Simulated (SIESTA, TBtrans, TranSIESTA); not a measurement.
# Green-function transport: ethenedithiolate between two Cu chains, part 4 of 5

How does ethenedithiolate between two Cu chains carry current as the voltage rises? The current runs along the third cell vector; the first and last atoms are layers of the leads.

SIESTA 5.4.2, TranSIESTA 5.4.2 and TBtrans 5.4.2; PBE, numerical atomic orbitals (SZP), PseudoDojo norm-conserving files converted to PSML; Green functions with half-infinite leads (the session's first sound run).

So far, transmission at the Fermi level: step 4 (transmission at zero bias) 0.0109; step 6 (bias -0.3 V) 0.0135. Also open channels of the lead: step 4 1.000.

In doubt: a PseudoDojo file used here is known to give poor structures and forces, which bears on pressures, cells, forces and phonons.

## 7. Self-consistent junction under bias, bias -0.6 V

This step: PBE, numerical atomic orbitals (SZP), PseudoDojo norm-conserving files converted to PSML; open system by non-equilibrium Green functions (TranSIESTA 5.4.2).

The bias moves on to -0.6 V from the last converged density.

DEV.fdf

```
SystemLabel DEV
NumberOfAtoms 18
NumberOfSpecies 4
%block ChemicalSpeciesLabel
  1 29 Cu
  2 16 S
  3 1 H
  4 6 C
%endblock ChemicalSpeciesLabel
LatticeConstant 1.0 Ang
%block LatticeVectors
  9.394686 0.000000 0.000000
  0.000000 9.000000 0.000000
  0.000000 0.000000 33.055357
%endblock LatticeVectors
AtomicCoordinatesFormat Ang
%block AtomicCoordinatesAndAtomicSpecies
  4.697343 4.500000 1.150000 1
  4.697343 4.500000 3.450000 1
  4.697343 4.500000 5.750000 1
  4.697343 4.500000 8.050000 1
  4.697343 4.500000 10.350000 1
  4.697343 4.500000 12.650000 1
  3.579058 4.500004 14.671272 2
  6.144686 4.500004 15.992797 3
  4.056145 4.500004 16.335130 4
  5.338542 4.500003 16.720227 4
  3.250001 4.500004 17.062561 3
  5.815628 4.500004 18.384086 2
  4.697343 4.500000 20.405357 1
  4.697343 4.500000 22.705357 1
  4.697343 4.500000 25.005357 1
  4.697343 4.500000 27.305357 1
  4.697343 4.500000 29.605357 1
  4.697343 4.500000 31.905357 1
%endblock AtomicCoordinatesAndAtomicSpecies
XC.Functional GGA
XC.Authors PBE
PAO.BasisSize SZP
PAO.EnergyShift 0.01 Ry
PAO.SplitNorm 0.15
Mesh.Cutoff 300 Ry
ElectronicTemperature 300 K
Spin non-polarized
MaxSCFIterations 120
SCF.MustConverge true
SCF.DM.Tolerance 0.002
SCF.H.Tolerance 0.03 eV
TS.SCF.DM.Tolerance 0.0001
TS.SCF.H.Tolerance 3.675e-04 Ry
SCF.Mixer.Method Pulay
SCF.Mixer.Weight 0.1
SCF.Mixer.History 4
WriteMullikenPop 1
%block kgrid.MonkhorstPack
  1 0 0 0.0
  0 1 0 0.0
  0 0 5 0.0
%endblock kgrid.MonkhorstPack
%block TS.Elecs
  Left
  Right
%endblock TS.Elecs
%block TS.Elec.Left
  HS ELEC.TSHS
  DM-init bulk
  chemical-potential Left
  semi-inf-direction -A3
  electrode-position 1
  bulk true
  Eta 0.0001 eV
  Out-of-core true
  tbt.Out-of-core false
%endblock TS.Elec.Left
%block TS.Elec.Right
  HS ELEC.TSHS
  DM-init bulk
  chemical-potential Right
  semi-inf-direction +A3
  electrode-position end -1
  bulk true
  Eta 0.0001 eV
  Out-of-core true
  tbt.Out-of-core false
%endblock TS.Elec.Right
%block TS.ChemPots
  Left
  Right
%endblock TS.ChemPots
%block TS.ChemPot.Left
  mu V/2
  contour.eq
    begin
      C-Left
      T-Left
    end
%endblock TS.ChemPot.Left
%block TS.Contour.C-Left
  part circle
  from -130.0 eV + V/2 to -10 kT + V/2
  points 40
  method g-legendre
%endblock TS.Contour.C-Left
%block TS.Contour.T-Left
  part tail
  from prev to inf
  points 10
  method g-fermi
%endblock TS.Contour.T-Left
%block TS.ChemPot.Right
  mu -V/2
  contour.eq
    begin
      C-Right
      T-Right
    end
%endblock TS.ChemPot.Right
%block TS.Contour.C-Right
  part circle
  from -130.0 eV - V/2 to -10 kT - V/2
  points 40
  method g-legendre
%endblock TS.Contour.C-Right
%block TS.Contour.T-Right
  part tail
  from prev to inf
  points 10
  method g-fermi
%endblock TS.Contour.T-Right
TS.Elecs.Neglect.Principal true
TS.Contours.Eq.Pole 2.5 eV
%block TS.Contours.nEq
  neq
%endblock TS.Contours.nEq
%block TS.Contour.nEq.neq
  part line
  from -|V|/2 - 5 kT to |V|/2 + 5 kT
  delta 0.02 eV
  method mid-rule
%endblock TS.Contour.nEq.neq
SaveElectrostaticPotential true
DM.UseSaveDM true
SolutionMethod transiesta
TS.Voltage -0.6 eV
TS.SCF.dQ.Converge false
TS.Contours.nEq.Eta 0.005 eV
```

Launch:

```sh
$ OMP_NUM_THREADS=1 mpirun -n 2 siesta DEV.fdf > main.scf-0.6.out
```

What it wrote:

```text
[...]
initatomlists: Number of atoms, orbitals, and projectors:     18   200   278
siesta: k-grid: Number of k-points = 3
ts: Voltage                                         =   -0.6000 Volts
Attempting to read DM, EDM from TSDE file... Succeeded...
InitMesh: MESH = 100 x 96 x 360 = 3456000
[...]
iscf     Eharris(eV)        E_KS(eV)     FreeEng(eV)     dDmax    Ef(eV) dHmax(eV)
[...]
ts-scf:   33   -74602.172373   -74602.172063   -74602.172063  0.000888 -3.045606  0.000790
ts-q:    97.529    75.644     0.422    75.644     0.425  0.213E-01
[...]
ts-q:    97.529    75.644     0.422    75.644     0.425  0.214E-01
ts-scf:   36   -74602.171753   -74602.171807   -74602.171807  0.000034 -3.045606  0.000373
[...]
SCF Convergence by DM+H criterion
max |DM_out - DM_in|         :     0.0000339651
max |H_out - H_in|      (eV) :     0.0003728180
     Q(TS) - Q(dev)          :     0.0213502640
SCF cycle converged after 36 iterations
Total charge                  [Q]  :    250.02135
Excess charge                [dQ]  :  2.13503E-02
siesta:         Total =  -62810.489352
siesta:         Fermi =      -3.045606
dhscf: Vacuum level (max, mean) =    1.825426    0.394798 eV
Job completed
```

The job ended after 45 s (2 MPI ranks of Arm Neoverse V2, shared host; peak memory 0.79 GiB).

Electrostatic, mean over the points within 1.5 Å of the atoms' projections. Potential energy less that at 0 V, bias -0.6 V against z:

z (Å), potential energy less that at 0 V, bias -0.6 V (eV) and a bar from the least value:
```
        0     -0.300 
        1     -0.295 
        2     -0.289 #
        3     -0.282 #
        4     -0.275 #
        5     -0.268 ##
        6     -0.263 ##
        7     -0.260 ##
        8     -0.262 ##
        9     -0.254 ##
       10     -0.258 ##
       11     -0.305 
       12     -0.188 ######
       13      0.012 ###############
       14      0.138 #####################
       15      0.209 ########################
       16      0.263 ###########################
       17      0.300 #############################
       18      0.316 #############################
       19      0.331 ##############################
       20      0.310 #############################
       21      0.299 ############################
       22      0.291 ############################
       23      0.293 ############################
       24      0.296 ############################
       25      0.292 ############################
       26      0.288 ############################
       27      0.286 ############################
       28      0.287 ############################
       29      0.288 ############################
       30      0.290 ############################
       31      0.293 ############################
       32      0.297 ############################
```

The open region is not held to a fixed charge; it ends 0.021 electron over neutrality, which is small. The potential in the middle of the channel lies nearer to the level of the second (high z) lead than halfway; the runs don't show the cause.

## 8. Transmission and current under bias, bias -0.6 V

This step: PBE, numerical atomic orbitals (SZP), PseudoDojo norm-conserving files converted to PSML; open system by non-equilibrium Green functions (TBtrans 5.4.2).

TBT.fdf

```
TS.Voltage -0.6 eV
%block TBT.k
  1 0 0 0.0
  0 1 0 0.0
  0 0 1 0.0
%endblock TBT.k
%block TBT.Contour.line
  from -2.0125 eV to 2.0125 eV
  delta 0.025 eV
  method mid-rule
%endblock TBT.Contour.line
TBT.T.Bulk true
TBT.DOS.Gf true
TBT.T.Eig 3
TBT.Elecs.Eta 0.0001 eV
TBT.DOS.A true
TBT.Current.Orb true
%include DEV.fdf
```

Launch:

```sh
$ OMP_NUM_THREADS=1 mpirun -n 2 tbtrans TBT.fdf > main.tbt-0.6.out
```

What it wrote:

```text
[set-up: chosen lines alone; mixer, timer, moment and ruler lines and repeats of a warning are left out throughout]
                           *  WELCOME TO TBtrans  *
reinit: Reading from file TBT.fdf
reinit: System Label: DEV
tbt: Number of transport k-points = 1
tbt: Electronic temperature (reference)             =  300.0000 K
tbt: Voltage                                        =   -0.6000 Volts
tbt:           >> Electrodes <<
tbt: >> Left
tbt:   Chemical shift                               =   -0.300000 eV
tbt:   Electronic temperature                       =  300.000000 K
[...]
tbt:   Electronic temperature                       =  300.000000 K
tbt:   Electrode self-energy imaginary Eta          =  0.1000E-03 eV
ts:              >> TBtrans contour <<
 Left principal cell is perfect!
 Right principal cell is perfect!
Region (10): [A]-device
  [ 5 -- 14 ]
  [ 1 -- 4 ]
  [ 5 -- 6 ]
  [ 15 -- 18 ]
  [ 13 -- 14 ]
Region (4): [TRI] device region
tbt: [memory] sum of electrode and sparse: 604.219 kB
tbt: Estimated file size of DEV.TBT.nc: 3.821 MB
[...]
Currents (ensure entire Fermi function window):
Left -> Right, V [V] / I [A]: -.600000     V / -.469577E-06 A
Left -> Right, V [V] / P [W]: -.600000     V / -.708926E-07 W
```

Elapsed: 2 s, on 2 MPI ranks; peak memory 0.22 GiB.

One spin; bias -0.6 V. Transmission against energy, zero at the mean Fermi level:

energy (eV), log10 transmission and a bar from the least value:
```
   -2.000       -0.4 ###########################
   -1.900       -0.3 ###########################
   -1.875       -0.3 ###########################
   -1.800       -0.4 ###########################
   -1.700       -0.4 ##########################
   -1.600       -0.5 ##########################
   -1.500       -0.6 #########################
   -1.400       -0.7 #########################
   -1.300       -0.4 ###########################
   -1.200        0.0 #############################
   -1.100        0.0 #############################
   -1.000        0.0 #############################
   -0.900        0.1 ##############################
   -0.875        0.1 ##############################
   -0.800       -0.5 ##########################
   -0.700       -0.2 ############################
   -0.600        0.0 ##############################
   -0.500       -0.4 ###########################
   -0.450       -0.4 ###########################
   -0.400       -0.4 ###########################
   -0.300       -1.4 ####################
   -0.200       -1.7 ###################
   -0.100       -1.8 ##################
    0.000       -1.9 #################
    0.100       -2.0 #################
    0.200       -2.0 ################
    0.300       -2.3 ###############
    0.400       -2.5 #############
    0.500       -2.6 #############
    0.600       -2.7 ############
    0.700       -2.8 ###########
    0.800       -2.9 ##########
    0.900       -3.0 ##########
    1.000       -3.1 #########
    1.100       -3.2 #########
    1.200       -3.3 ########
    1.300       -3.4 #######
    1.400       -3.5 #######
    1.500       -3.7 ######
    1.600       -3.8 #####
    1.700       -3.9 ####
    1.800       -4.1 ###
    1.900       -4.3 ##
    2.000       -4.6
```

The current is -0.939 μA for both spins, so I/V is 0.0202 G0. TBtrans prints one spin, half of that.

## 9. Self-consistent junction under bias, bias -0.9 V

This step: PBE, numerical atomic orbitals (SZP), PseudoDojo norm-conserving files converted to PSML; open system by non-equilibrium Green functions (TranSIESTA 5.4.2).

The bias moves on to -0.9 V from the last converged density.

DEV.fdf: that of step 7 with these lines changed.

```diff
@@ -143,3 +143,3 @@
 SolutionMethod transiesta
-TS.Voltage -0.6 eV
+TS.Voltage -0.9 eV
 TS.SCF.dQ.Converge false
```

Launch:

```sh
$ OMP_NUM_THREADS=1 mpirun -n 2 siesta DEV.fdf > main.scf-0.9.out
```

What it wrote:

```text
[...]
initatomlists: Number of atoms, orbitals, and projectors:     18   200   278
siesta: k-grid: Number of k-points = 3
ts: Voltage                                         =   -0.9000 Volts
Attempting to read DM, EDM from TSDE file... Succeeded...
InitMesh: MESH = 100 x 96 x 360 = 3456000
[...]
iscf     Eharris(eV)        E_KS(eV)     FreeEng(eV)     dDmax    Ef(eV) dHmax(eV)
[...]
ts-scf:   33   -74602.031990   -74602.033215   -74602.033215  0.001534 -3.045606  0.001790
ts-q:    97.537    75.644     0.422    75.644     0.425  0.282E-01
[...]
ts-q:    97.537    75.644     0.422    75.644     0.425  0.287E-01
ts-scf:   36   -74602.033733   -74602.033862   -74602.033862  0.000099 -3.045606  0.002783
[...]
SCF Convergence by DM+H criterion
max |DM_out - DM_in|         :     0.0000993495
max |H_out - H_in|      (eV) :     0.0027833515
     Q(TS) - Q(dev)          :     0.0287400264
SCF cycle converged after 36 iterations
Total charge                  [Q]  :    250.02874
Excess charge                [dQ]  :  2.87400E-02
siesta:         Total =  -62810.351408
siesta:         Fermi =      -3.045606
dhscf: Vacuum level (max, mean) =    1.961406    0.427137 eV
Job completed
```

Wall time 46 s (2 MPI ranks); peak memory 0.79 GiB.

Electrostatic, mean over the points within 1.5 Å of the atoms' projections. Potential energy less that at 0 V, bias -0.9 V against z:

z (Å), potential energy less that at 0 V, bias -0.9 V (eV) and a bar from the least value:
```
        0     -0.450 
        1     -0.441 
        2     -0.432 #
        3     -0.421 #
        4     -0.410 #
        5     -0.398 ##
        6     -0.389 ##
        7     -0.383 ##
        8     -0.384 ##
        9     -0.376 ##
       10     -0.389 ##
       11     -0.440 
       12     -0.275 ######
       13     -0.007 ##############
       14      0.186 ####################
       15      0.287 #######################
       16      0.393 ##########################
       17      0.457 #############################
       18      0.487 #############################
       19      0.505 ##############################
       20      0.447 ############################
       21      0.443 ############################
       22      0.440 ############################
       23      0.439 ############################
       24      0.442 ############################
       25      0.437 ############################
       26      0.431 ############################
       27      0.428 ############################
       28      0.428 ############################
       29      0.430 ############################
       30      0.434 ############################
       31      0.438 ############################
       32      0.445 ############################
```

The open region is not held to a fixed charge; it ends 0.029 electron over neutrality, which is small. The potential in the middle of the channel lies nearer to the level of the second (high z) lead than halfway; the runs don't show the cause.

## 10. Side by side

The runs compared:

```csv
bias (V),excess charge of the open region (e)
-0.9,0.0287
-0.6,0.0214
-0.3,0.0143
```

The runs together. Potential energy less that at 0 V against z:

```csv
z (Å),-0.9 (eV),-0.6 (eV),-0.3 (eV)
0,-0.450,-0.300,-0.150
2,-0.432,-0.289,-0.145
4,-0.410,-0.275,-0.140
6,-0.389,-0.263,-0.135
8,-0.384,-0.262,-0.137
10,-0.389,-0.258,-0.129
12,-0.275,-0.188,-0.1000
14,0.186,0.138,0.0729
16,0.393,0.263,0.131
18,0.487,0.316,0.154
20,0.447,0.310,0.153
22,0.440,0.291,0.147
24,0.442,0.296,0.148
26,0.431,0.288,0.145
28,0.428,0.287,0.144
30,0.434,0.290,0.146
32,0.445,0.297,0.149
```

## 11. Transmission and current under bias, bias -0.9 V

This step: PBE, numerical atomic orbitals (SZP), PseudoDojo norm-conserving files converted to PSML; open system by non-equilibrium Green functions (TBtrans 5.4.2).

TBT.fdf: that of step 8 with these lines changed.

```diff
@@ -1,2 +1,2 @@
-TS.Voltage -0.6 eV
+TS.Voltage -0.9 eV
 %block TBT.k
```

Launch:

```sh
$ OMP_NUM_THREADS=1 mpirun -n 2 tbtrans TBT.fdf > main.tbt-0.9.out
```

What it wrote:

```text
[set-up: chosen lines alone; mixer, timer, moment and ruler lines and repeats of a warning are left out throughout]
                           *  WELCOME TO TBtrans  *
reinit: Reading from file TBT.fdf
reinit: System Label: DEV
tbt: Number of transport k-points = 1
tbt: Electronic temperature (reference)             =  300.0000 K
tbt: Voltage                                        =   -0.9000 Volts
tbt:           >> Electrodes <<
tbt: >> Left
tbt:   Chemical shift                               =   -0.450000 eV
tbt:   Electronic temperature                       =  300.000000 K
[...]
tbt:   Electronic temperature                       =  300.000000 K
tbt:   Electrode self-energy imaginary Eta          =  0.1000E-03 eV
ts:              >> TBtrans contour <<
 Left principal cell is perfect!
 Right principal cell is perfect!
Region (10): [A]-device
  [ 5 -- 14 ]
  [ 1 -- 4 ]
  [ 5 -- 6 ]
  [ 15 -- 18 ]
  [ 13 -- 14 ]
Region (4): [TRI] device region
tbt: [memory] sum of electrode and sparse: 604.219 kB
tbt: Estimated file size of DEV.TBT.nc: 3.821 MB
[...]
Currents (ensure entire Fermi function window):
Left -> Right, V [V] / I [A]: -.900000     V / -.732865E-06 A
Left -> Right, V [V] / P [W]: -.900000     V / -.162907E-06 W
```

Run time: 2 s. Hardware: 2 MPI ranks; peak memory 0.22 GiB.

One spin; bias -0.9 V. Transmission against energy, zero at the mean Fermi level:

```csv
energy (eV),transmission
-2.000,0.394
-1.900,0.410
-1.800,0.403
-1.700,0.370
-1.600,0.322
-1.500,0.273
-1.400,0.236
-1.300,0.223
-1.200,0.328
-1.175,0.467
-1.100,1.06
-1.000,1.20
-0.950,1.32
-0.900,0.700
-0.800,0.727
-0.725,0.862
-0.700,0.446
-0.600,1.02
-0.550,1.40
-0.500,0.316
-0.400,0.0504
-0.300,0.0275
-0.200,0.0193
-0.100,0.0149
0.000,0.0122
0.100,0.0102
0.200,0.00884
0.300,0.00797
0.400,0.00724
0.500,0.00375
0.600,0.00261
0.700,0.00194
0.800,0.00149
0.900,0.00116
1.000,9.2e-4
1.100,7.3e-4
1.200,5.8e-4
1.300,4.6e-4
1.400,3.6e-4
1.500,2.8e-4
1.600,2.1e-4
1.700,1.5e-4
1.800,1.0e-4
1.900,6.7e-5
2.000,3.6e-5
```

The current is -1.47 μA for both spins, so I/V is 0.0210 G0. TBtrans prints one spin, half of that.

## 12. The series together

Results by setting:

```csv
bias (V),"current (A, both spins)"
-0.9,-1.47e-6
-0.6,-9.39e-7
-0.3,-5.43e-7
```

The runs together. Transmission against energy, zero at the mean Fermi level:

```csv
energy (eV),-0.9,-0.6,-0.3
-2.000,0.394,0.414,0.419
-1.900,0.410,0.471,0.362
-1.800,0.403,0.434,0.298
-1.700,0.370,0.364,0.280
-1.600,0.322,0.291,0.240
-1.500,0.273,0.233,0.231
-1.400,0.236,0.202,1.11
-1.300,0.223,0.386,1.02
-1.200,0.328,1.01,0.935
-1.175,0.467,1.00,0.920
-1.100,1.06,0.994,0.898
-1.000,1.20,1.04,0.945
-0.950,1.32,1.12,1.04
-0.900,0.700,1.25,1.18
-0.875,0.663,1.29,1.26
-0.850,0.677,1.03,1.28
-0.800,0.727,0.354,0.462
-0.725,0.862,0.602,0.451
-0.700,0.446,0.680,0.300
-0.600,1.02,1.08,0.351
-0.550,1.40,0.485,0.307
-0.500,0.316,0.379,0.305
-0.400,0.0504,0.410,0.367
-0.300,0.0275,0.0384,0.345
-0.200,0.0193,0.0221,0.292
-0.100,0.0149,0.0160,0.0182
0.000,0.0122,0.0123,0.0135
0.100,0.0102,0.0108,0.0109
0.200,0.00884,0.00931,0.00504
0.300,0.00797,0.00546,0.00334
0.400,0.00724,0.00343,0.00241
0.500,0.00375,0.00246,0.00182
0.600,0.00261,0.00185,0.00142
0.700,0.00194,0.00144,0.00112
0.800,0.00149,0.00114,9.0e-4
0.900,0.00116,9.1e-4,7.2e-4
1.000,9.2e-4,7.3e-4,5.8e-4
1.100,7.3e-4,5.9e-4,4.6e-4
1.200,5.8e-4,4.7e-4,3.7e-4
1.300,4.6e-4,3.7e-4,2.9e-4
1.400,3.6e-4,2.9e-4,2.2e-4
1.500,2.8e-4,2.2e-4,1.7e-4
1.600,2.1e-4,1.6e-4,1.2e-4
1.700,1.5e-4,1.2e-4,8.4e-5
1.800,1.0e-4,8.1e-5,5.5e-5
1.900,6.7e-5,5.1e-5,3.2e-5
2.000,3.6e-5,2.8e-5,1.6e-5
```

## 13. The I-V curve

This step: PBE, numerical atomic orbitals (SZP), PseudoDojo norm-conserving files converted to PSML; open system by non-equilibrium Green functions (SIESTA post-processed).

The currents of all voltages are gathered, beside the estimate that a fixed zero-bias T(E) would give.

Table of current through one cell, both spins by bias:

```csv
bias (V),self-consistent (μA),from the zero-bias transmission (μA)
0.000,0,0
-0.300,-0.543,-3.98
-0.600,-0.939,-8.50
-0.900,-1.47,-12.3
```

(Continued in part 5 of 5.)

[Logs are printed without paths, hosts, clocks, repeated set-up lines and the standing remarks that a program may print on its own settings, such as how far it seeks lower states.]

[Hosts, paths, dates, database ids (printed as entryN), source tags and the programs' standing remarks are cut or masked in the printed files.]

[The hand estimate by Mott's formula is printed only where it lies within 25 % of the full integral.]
